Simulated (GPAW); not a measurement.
# Screening of a field by 2H-TiI2 monolayer, part 2 of 2

Wanted: the out-of-plane polarisability of 2H-TiI2 monolayer.

GPAW 26.7.0; GPAW, PAW setups; layer in a repeated cell with vacuum, relaxation of atoms and in-plane cell (the session's first sound run).

So far, dipole along the normal (e·Å): step 2 (relaxing the atoms) -9.8e-5; step 3 (plane waves, PBE) -1.0e-4; step 4 (In a field) -0.0801; step 5 (field on) -0.0401.

**7. In a field**

Level of this step: GPAW, PAW setups; slab in vacuum (GPAW).

The input, run.py:

```python
import json
import numpy as np
from ase import Atoms
from gpaw import GPAW, PW
from gpaw.external import ConstantElectricField

slab = Atoms(
    ['I', 'Ti', 'I'],
    positions=[
        [0.00000, 2.17401, 7.00000],
        [0.00000, -0.00000, 8.81434],
        [0.00000, 2.17401, 10.62868]],
    cell=[[3.76548, 0.0, 0.0], [-1.88274, 3.261, 0.0], [0.0, 0.0, 17.6287]],
    pbc=[True, True, False])

slab.calc = GPAW(mode=PW(400), xc='PBE', kpts={'size': (9, 9, 1), 'gamma': True},
                 occupations={'name': 'fermi-dirac', 'width': 0.05}, nbands='160%',
                 convergence={'density': 1e-05}, maxiter=200,
                 poissonsolver={'dipolelayer': 'xy'},
                 external=ConstantElectricField(0.05, [0, 0, 1]),
                 symmetry={'tolerance': 1e-3}, txt='slab.txt')
result = {}
energy = slab.get_potential_energy()
fermi = slab.calc.get_fermi_level()
v = slab.calc.get_electrostatic_potential().mean((0, 1)) - fermi
n = slab.calc.get_pseudo_density().mean((0, 1))
L = slab.cell[2, 2]
z = np.arange(len(v)) * L / len(v)
low, high = slab.positions[:, 2].min(), slab.positions[:, 2].max()
below, above = np.interp([low - 4.8, high + 4.8], z, v)
slopes = [np.interp(x, z, np.gradient(v, z)) for x in (low - 4.8, high + 4.8)]
eps = np.array([[slab.calc.get_eigenvalues(k, s) for k in range(len(slab.calc.get_ibz_k_points()))]
                for s in range(slab.calc.get_number_of_spins())]) - fermi
top, bottom = eps[eps < 0].max(), eps[eps > 0].min()
dipole = slab.get_dipole_moment()[2]
print(f'energy {energy:.4f} eV, Fermi level {fermi:.4f} eV, dipole {dipole:.5f} e A')
print(f'potential 4.8 A off the faces, from the Fermi level: lower {below:.4f} eV, upper {above:.4f} eV')
print(f'slope of the potential there: lower {slopes[0]:.5f}, upper {slopes[1]:.5f} eV/A')
print(f'nearest levels on the mesh: {top:.4f} and {bottom:.4f} eV')
print('magnetic moment', round(slab.get_magnetic_moment(), 3))
result.update(energy=energy, fermi=fermi, dipole=dipole, below=below, above=above, slopes=slopes, edges=[top, bottom],
              z=z.tolist(), v=v.tolist(), n=n.tolist(), positions=slab.positions.tolist(),
              forces=slab.get_forces(apply_constraint=False).tolist(), moments=slab.get_magnetic_moments().tolist())
json.dump(result, open('result.json', 'w'))
```

Run with:

```sh
OMP_NUM_THREADS=1 OPENBLAS_NUM_THREADS=1 python run.py
```

Output:

```text
energy -11.5805 eV, Fermi level 0.8771 eV, dipole 0.02003 e A
potential 4.8 A off the faces, from the Fermi level: lower 3.5308 eV, upper 3.2356 eV
slope of the potential there: lower -0.00035, upper 0.00028 eV/A
nearest levels on the mesh: -0.2901 and 0.3874 eV
magnetic moment 0.0
```

It took 40 s on 1 thread of INTEL XEON PLATINUM 8581C at 2.30GHz (Emerald Rapids), shared host; peak memory 0.27 GiB.

The electrostatic potential energy of an electron (without an applied field's), less the Fermi level, planar mean by z:

z (Å), electrostatic potential energy of an electron (without an applied field's), less the Fermi level, planar mean (eV) and a bar from the least value:
```
      0.0        3.4 ##############################
      0.5        3.5 ##############################
      1.0        3.5 ##############################
      1.5        3.5 ##############################
      2.0        3.5 ##############################
      2.5        3.5 ##############################
      3.0        3.5 ##############################
      3.5        3.5 ##############################
      4.0        3.5 ##############################
      4.5        3.5 ##############################
      5.0        3.3 ##############################
      5.5        2.7 #############################
      6.0        0.2 ##########################
      6.5       -8.9 ##############
      7.0      -19.8 
      7.5       -9.9 #############
      8.0       -3.9 ####################
      8.5       -9.0 ##############
      9.0      -10.7 ############
      9.5       -4.4 ####################
     10.0       -7.2 ################
     10.5      -19.1 #
     11.0      -12.9 #########
     11.5       -1.5 ########################
     12.0        2.1 ############################
     12.5        3.0 #############################
     13.0        3.2 ##############################
     13.5        3.2 ##############################
     14.0        3.2 ##############################
     14.5        3.2 ##############################
     15.0        3.2 ##############################
     15.5        3.2 ##############################
     16.0        3.2 ##############################
     16.5        3.2 ##############################
     17.0        3.2 ##############################
     17.5        3.3 ##############################
```

**8. Field on**

run.py: that of step 7 with these lines changed.

```diff
@@ -19,3 +19,3 @@
                  poissonsolver={'dipolelayer': 'xy'},
-                 external=ConstantElectricField(0.05, [0, 0, 1]),
+                 external=ConstantElectricField(0.1, [0, 0, 1]),
                  symmetry={'tolerance': 1e-3}, txt='slab.txt')
```

Output:

```text
energy -11.5820 eV, Fermi level 0.8766 eV, dipole 0.04005 e A
potential 4.8 A off the faces, from the Fermi level: lower 3.6792 eV, upper 3.0888 eV
slope of the potential there: lower -0.00039, upper 0.00025 eV/A
nearest levels on the mesh: -0.2901 and 0.3875 eV
magnetic moment 0.0
```

Run time: 40 s. Hardware: 1 thread; peak memory 0.27 GiB.

The dipole is now 0.0401 e Å, against -1.0e-4 in the run without a field.

**9. Field on**

run.py: that of step 8 with these lines changed.

```diff
@@ -19,3 +19,3 @@
                  poissonsolver={'dipolelayer': 'xy'},
-                 external=ConstantElectricField(0.1, [0, 0, 1]),
+                 external=ConstantElectricField(0.2, [0, 0, 1]),
                  symmetry={'tolerance': 1e-3}, txt='slab.txt')
```

Output:

```text
energy -11.5880 eV, Fermi level 0.8746 eV, dipole 0.08013 e A
potential 4.8 A off the faces, from the Fermi level: lower 3.9777 eV, upper 2.7966 eV
slope of the potential there: lower -0.00049, upper 0.00021 eV/A
nearest levels on the mesh: -0.2897 and 0.3879 eV
magnetic moment 0.0
```

Run time: 40 s. Hardware: 1 thread; peak memory 0.27 GiB.

Table of electrostatic potential energy of an electron (without an applied field's), less the Fermi level, planar mean by z:

```tsv
z (Å)	electrostatic potential energy of an electron (without an applied field's), less the Fermi level, planar mean (eV)
0	3.39
1	3.98
2	3.98
3	3.98
4	3.96
5	3.78
6	0.578
7	-19.6
8	-3.77
9	-10.8
10	-7.38
11	-13.2
12	1.72
13	2.74
14	2.79
15	2.80
16	2.80
17	2.80
```

The dipole is now 0.0801 e Å, against -1.0e-4 in the run without a field.

**10. Field on**

run.py: that of step 9 with these lines changed.

```diff
@@ -19,3 +19,3 @@
                  poissonsolver={'dipolelayer': 'xy'},
-                 external=ConstantElectricField(0.2, [0, 0, 1]),
+                 external=ConstantElectricField(0.3, [0, 0, 1]),
                  symmetry={'tolerance': 1e-3}, txt='slab.txt')
```

Output:

```text
energy -11.5980 eV, Fermi level 0.8711 eV, dipole 0.12027 e A
potential 4.8 A off the faces, from the Fermi level: lower 4.2789 eV, upper 2.5061 eV
slope of the potential there: lower -0.00064, upper 0.00017 eV/A
nearest levels on the mesh: -0.2891 and 0.3886 eV
magnetic moment 0.0
```

Elapsed: 40 s, on 1 thread; peak memory 0.27 GiB.

Electrostatic potential energy of an electron (without an applied field's), less the Fermi level, planar mean against z:

z (Å), electrostatic potential energy of an electron (without an applied field's), less the Fermi level, planar mean (eV) and a bar from the least value:
```
      0.0        3.4 #############################
      0.5        4.3 ##############################
      1.0        4.3 ##############################
      1.5        4.3 ##############################
      2.0        4.3 ##############################
      2.5        4.3 ##############################
      3.0        4.3 ##############################
      3.5        4.3 ##############################
      4.0        4.3 ##############################
      4.5        4.2 ##############################
      5.0        4.1 ##############################
      5.5        3.4 #############################
      6.0        0.8 ##########################
      6.5       -8.4 ##############
      7.0      -19.4 
      7.5       -9.6 ############
      8.0       -3.7 ####################
      8.5       -8.9 #############
      9.0      -10.8 ###########
      9.5       -4.6 ###################
     10.0       -7.5 ###############
     10.5      -19.5 
     11.0      -13.4 ########
     11.5       -2.1 ######################
     12.0        1.4 ##########################
     12.5        2.3 ###########################
     13.0        2.5 ############################
     13.5        2.5 ############################
     14.0        2.5 ############################
     14.5        2.5 ############################
     15.0        2.5 ############################
     15.5        2.5 ############################
     16.0        2.5 ############################
     16.5        2.5 ############################
     17.0        2.5 ############################
     17.5        3.1 ############################
```

The dipole is now 0.120 e Å, against -1.0e-4 in the run without a field.

**11. The series**

The members are put on one axis.

This step: induced dipole against applied field (GPAW 26.7.0).

Dipole along the normal against field:

```tsv
field (V/Å)	dipole along the normal (e·Å)
-0.200	-0.0801
-0.100	-0.0401
-0.050	-0.0200
0.000	-1.0e-4
0.050	0.0200
0.100	0.0401
0.200	0.0801
0.300	0.120
```

**12. A changed run**

One more run, with changed settings.

This step: GPAW, PAW setups; slab in vacuum (GPAW 26.7.0).

run.py: that of step 10 with these lines changed.

```diff
@@ -4,3 +4,2 @@
 from gpaw import GPAW, PW
-from gpaw.external import ConstantElectricField
 
@@ -17,5 +16,4 @@
                  occupations={'name': 'fermi-dirac', 'width': 0.05}, nbands='160%',
-                 convergence={'density': 1e-05}, maxiter=200,
+                 convergence={'density': 1e-05}, maxiter=100,
                  poissonsolver={'dipolelayer': 'xy'},
-                 external=ConstantElectricField(0.3, [0, 0, 1]),
                  symmetry={'tolerance': 1e-3}, txt='slab.txt')
@@ -29,4 +27,4 @@
 low, high = slab.positions[:, 2].min(), slab.positions[:, 2].max()
-below, above = np.interp([low - 4.8, high + 4.8], z, v)
-slopes = [np.interp(x, z, np.gradient(v, z)) for x in (low - 4.8, high + 4.8)]
+below, above = np.interp([low - 1.0, high + 1.0], z, v)
+slopes = [np.interp(x, z, np.gradient(v, z)) for x in (low - 1.0, high + 1.0)]
 eps = np.array([[slab.calc.get_eigenvalues(k, s) for k in range(len(slab.calc.get_ibz_k_points()))]
@@ -36,3 +34,3 @@
 print(f'energy {energy:.4f} eV, Fermi level {fermi:.4f} eV, dipole {dipole:.5f} e A')
-print(f'potential 4.8 A off the faces, from the Fermi level: lower {below:.4f} eV, upper {above:.4f} eV')
+print(f'potential 1.0 A off the faces, from the Fermi level: lower {below:.4f} eV, upper {above:.4f} eV')
 print(f'slope of the potential there: lower {slopes[0]:.5f}, upper {slopes[1]:.5f} eV/A')
```

Output:

```text
energy -11.5800 eV, Fermi level 0.8773 eV, dipole -0.00010 e A
potential 1.0 A off the faces, from the Fermi level: lower 0.0734 eV, upper 0.0770 eV
slope of the potential there: lower -9.56785, upper 9.56841 eV/A
nearest levels on the mesh: -0.2902 and 0.3874 eV
magnetic moment 0.0
```

Elapsed: 14 s, on 1 thread; peak memory 0.19 GiB.

The run finished. A setting was moved off its sound value on purpose, so it serves as a test and not as the result.

The fault put into the input: the potential probed 1 A off the face (probe = 1.0).

**13. Results**

| Quantity | Value |
| --- | --- |
| work function, both faces (Fermi level placed in the gap by the smearing) | 3.38 eV |
| ionisation energy from the upper face (highest filled level on the mesh) | 3.68 eV |
| electron affinity from the upper face (lowest empty Kohn-Sham level on the mesh) | 3.00 eV |
| dipole along the normal | -1.0e-4 e Å, near the numerical noise |
| induced dipole per field | 0.401 e Å per V/Å |
| out-of-plane polarisability per area, α/(ε0 A) | 5.91 Å |

**Reading.** The field induces 0.401 e Å per V/Å, a polarisable thickness α/(ε0 A) of 5.91 Å beside 3.63 Å between the outermost nuclei. A perfect conductor would give the distance between its two image planes; a dielectric of thickness t gives t(1 - 1/ε). The levels nearest the Fermi level on the mesh lie 0.678 eV apart, so the slab is gapped there: the smearing puts the Fermi level inside the gap, and from either face the ionisation energy is the work function plus 0.29 eV. Both are Kohn-Sham levels on the mesh, and semilocal gaps are too small, so the affinity tends to come out too large and the ionisation energy too small. The induced dipole is linear in the field over this range. With elements this heavy, spin-orbit coupling can move band edges by tenths of an eV. The layer's cell and atoms come from the relaxation; spin-orbit coupling and temperature are left out.

[Logs are printed without paths, hosts, clocks, repeated set-up lines and the standing remarks that a program may print on its own settings, such as how far it seeks lower states.]

[Hosts, paths, dates, database ids (printed as entryN), source tags and the programs' standing remarks are cut or masked in the printed files.]
